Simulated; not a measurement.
## 1 ML Ni on Au(111), fcc site, 1 substrate layers: parallel and opposed starts

Does 1 ML Ni on Au(111), fcc site, 1 substrate layers prefer parallel or opposed moments?

Program: an electronic-structure code. Level of theory: PBE; plane-wave spin-polarised DFT, collinear, PAW, relaxation of atoms; PAW set soft_1. Results are calculated unless marked as measured.

Report form: the programs' logs are mostly left out.

In doubt: warnings of the run leave room for a lower electronic state (step 5), so energies may not be the lowest and differences between runs may mislead.

**1. The structure**

The cell holds 2 atoms: 1 Au and 1 Ni. Its edges and angles: a = 2.878 Å, b = 2.878 Å, c = 16.101 Å, α = 90.0°, β = 90.0°, γ = 120.0°. pseudomorphic film on the measured substrate lattice, hard-sphere layer spacings, unrelaxed, 14 A of vacuum. Vacuum lies along c.

**2. Coarse relaxation**

The atoms that the input leaves free are moved downhill until their forces fall under the threshold; the cell stays fixed.

File input.yaml:

```yaml
crystal:
  lattice:
    - [2.877925, 0.0, 0.0]
    - [-1.438962, 2.492356, 0.0]
    - [0.0, 0.0, 16.101433]
  atoms:
    - { symbol: Au, position: [0.0, 0.0, 0.434744] }
    - { symbol: Ni, position: [0.666667, 0.333333, 0.565256], spin: 1.0 }
magnetization:
  spin_polarized: true
kpoints:
  mp_grid: { grid: [10, 10, 1] }
hamiltonian:
  xc: pbe
  pseudopotentials: { kind: paw, paw: { folder: soft_1 } }
scf:
  occupations: { method: fermi_dirac, width: 0.15 }
  lower_state_search: "off"
relax:
  adjacent_minimum: "off"
  f_tol: 0.05
  max_steps: 40
```

Started as:

```sh
> dft run input.yaml --threads 4 --pin off --max-ram 8192MiB --backend cpu --events-out ev --progress --plain --runs-dir out
```

Elapsed: 3.9 s, on 4 threads of Arm Neoverse V2, shared host; peak memory 0.42 GiB; 15 s of CPU time.

Step by step:

```tsv
step	energy less that of the first step (eV)	largest force component (eV/Å)
1	0.0000	0.0526
2	-0.0003	0.0077
```

The run keeps the 6 symmetry operations that it works with, so distortions that break them were not tested.

The relaxed structure:

```
Au Ni
1.0
     2.87792    0.00000    0.00000
    -1.43896    2.49236    0.00000
     0.00000    0.00000   16.10143
Au Ni
1 1
Direct
  0.00000 0.00000 0.43508
  0.66667 0.33333 0.56492
```

First to last step the energy falls by 0.000 eV; the largest move, 0.005 Å, is that of Au1 and 1 other atom alike.

**3. Relaxing the structure**

input.yaml, the sections that differ from step 2:

```yaml
crystal:
  lattice:
    - [2.87792491, -2.9e-07, 0.0]
    - [-1.4389622, 2.49235622, 0.0]
    - [0.0, 0.0, 16.101433]
  atoms:
    - { symbol: Au, position: [0.0, 0.0, 0.43508166] }
    - { symbol: Ni, position: [0.66666667, 0.33333333, 0.56491834], spin: 1.0 }
kpoints:
  mp_grid: { grid: [14, 14, 1] }
relax:
  adjacent_minimum: "off"
  f_tol: 0.01
  max_steps: 60
# magnetization, hamiltonian, scf: as in step 2
```

It took 7.7 s on 4 threads; peak memory 0.48 GiB; 29 s of CPU time.

Hardly anything moved in the relaxation; the energy changed by under 0.2 meV an atom.

**4. Start 1: ferro +**

The first start has every moment pointing the same way.

input.yaml, the sections that differ from step 3:

```yaml
crystal:
  lattice:
    - [2.87792491, -2.9e-07, 0.0]
    - [-1.4389622, 2.49235622, 0.0]
    - [0.0, 0.0, 16.101433]
  atoms:
    - { symbol: Au, position: [0.0, 0.0, 0.43519284] }
    - { symbol: Ni, position: [0.66666667, 0.33333333, 0.56480716], spin: 1.0 }
scf:
  occupations: { method: fermi_dirac, width: 0.15 }
checkpoint:
  write: ground.run
  compress: false
  write_wavefunctions: false
  write_every: 100000
# magnetization, kpoints, hamiltonian: as in step 3
# relax: removed
```

Wall time 4 s (4 threads); peak memory 0.46 GiB.

Site moment by atom:

```tsv
atom	site moment (μB)
Au1	0.005
Ni2	0.761
```

The run ends ferromagnetic, with moments up to 0.761 μB.

**5. Run 2 (antiferro q=(0,1/2,0) +−)**

Wavevectors q are in fractions of the reciprocal vectors of the first cell as typed.

Opposed moments come next; the k mesh has the same density, so that energies compare.

This order needs a doubled cell of 4 atoms.

input.yaml, the sections that differ from step 4:

```yaml
crystal:
  lattice:
    - [2.87792491, -2.9e-07, 0.0]
    - [-2.8779244, 4.98471244, 0.0]
    - [0.0, 0.0, 16.101433]
  atoms:
    - { symbol: Au, position: [0.0, 0.0, 0.43519284] }
    - { symbol: Au, position: [0.0, 0.5, 0.43519284] }
    - { symbol: Ni, position: [0.66666667, 0.166666665, 0.56480716], spin: 1.0 }
    - { symbol: Ni, position: [0.66666667, 0.666666665, 0.56480716], spin: -1.0 }
kpoints:
  mp_grid: { grid: [14, 7, 1] }
# magnetization, hamiltonian, scf, checkpoint: as in step 4
```

Run time: 63 s. Hardware: 4 threads; peak memory 1.6 GiB.

Site moment by atom:

```tsv
atom	site moment (μB)
Au1	0.010
Au2	-0.010
Ni3	0.514
Ni4	-0.514
```

The run ends antiferromagnetic, with moments up to 0.514 μB, 13.2 meV an atom above the first run in free energy.

**6. Ranking**

Lowest of the starts tried; no proof of the ground state. Ranking, by row:

```tsv
typed order	final state	order kept	energy over the lowest (meV an atom)	energy (meV a magnetic atom)	largest moment (μB)	net moment (μB a cell)	atoms
ferro +	ferromagnetic	yes	0	0	0.761	0.727	2
antiferro q=(0,1/2,0) +-	antiferromagnetic	yes	13.25	26.49	0.514	0	4
```

**7. Summary of results**

```
lowest state found                : ferromagnetic (typed ferro +)
largest site moment in that state : 0.761 μB
net moment a cell in that state   : 0.73 μB
next state                        : antiferromagnetic, 26.5 meV a magnetic atom higher
```

In words: Of the runs that finished, the ferromagnetic state from the start «ferro +» lies lowest, with moments up to 0.761 μB, 26 meV a magnetic atom below the next, an antiferromagnetic state. These are free energies at a smearing of 0.15 eV; extrapolated to zero width the step to the next state is 40.7 meV a magnetic atom.

Caveats: Only free energies at a smearing of 0.15 eV are compared; with states at the Fermi level the differences shift at zero width. Only 2 distinct end states were reached, which is no proof of the ground state: further patterns and wavevectors are not in the ranking.

[Logs and program files are shortened in this print: banners, set-up blocks, solver, clock and traceback lines can be left out without a mark of their own.]

[Logs are printed without paths, hosts, clocks, repeated set-up lines and the standing remarks that a program may print on its own settings, such as how far it seeks lower states.]

[Hosts, paths, dates, database ids (printed as entryN), source tags and the programs' standing remarks are cut or masked in the printed files.]

[Where a cell is said to come from a database of computed structures, the database is the Materials Project.]
